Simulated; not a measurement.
Computed results, one entry a study. Some values are withheld and marked by numbers in brackets.

**C(110) slab, H on the bottom face (120 atoms): a short ab initio trajectory**

The cell holds 120 atoms: 90 C and 30 H. Its edges and angles: a = 12.611 Å, b = 10.701 Å, c = 15.412 Å, α = 90.0°, β = 90.0°, γ = 90.0°. It derives from C (diamond-structure). diamond-structure C (a = 3.567 A), (110) slab of 3 atomic planes, 5 x 3 surface cells, H on the broken bonds of the bottom face, 12 A of vacuum; displaced by a Gaussian of 0.02 A. Regions: slab, 90 atoms (90 C); hydrogen, 30 atoms (30 H). Vacuum lies along c.

* method: Kohn-Sham DFT, PBE+D4, PAW (set soft_2), plane waves
* program: unnamed code
* settings of one run: cutoff 420 eV, 1×1×1 k-mesh, Gaussian occupations, smearing width 0.025 eV, threads 4, repeats 1×1×1
* cost: 3 runs, 48 min in all on 4 threads of Arm Neoverse N1, shared host (the runs of this entry)
* notes: One k-point samples the zone, so gaps and level spacings can miss the band edges. The program’s warnings: xc potential rough in thin density. The run spans 0.09 ps, too short for its means to be equilibrium values. The main run has no spin polarisation, so any moments at edges, vacancies or dangling bonds can’t form in it.
* mean temperature, second half: [1]
* temperature swing, second half: 324.3 K
* slope of the conserved energy against time, by least squares: -0.7356 meV/atom/ps
* free energy per atom: -191.8463 eV/atom
* r.m.s. force component: 1.324 eV/Å
* spacing of highest filled and lowest empty level: 0.7915 eV
* wall time of the 3 DFT runs: 48 min

**Question.** What are the withheld values?

[1] mean temperature, second half (C(110) slab, H on the bottom face): 1089 K. Over the second half of 85 fs the temperature averages 1089 K with swings of 324 K r.m.s. The conserved energy stays within 0.21 meV/atom, peak to peak.

[Hosts, paths, dates, database ids (printed as entryN), source tags and the programs' standing remarks are cut or masked in the printed files.]
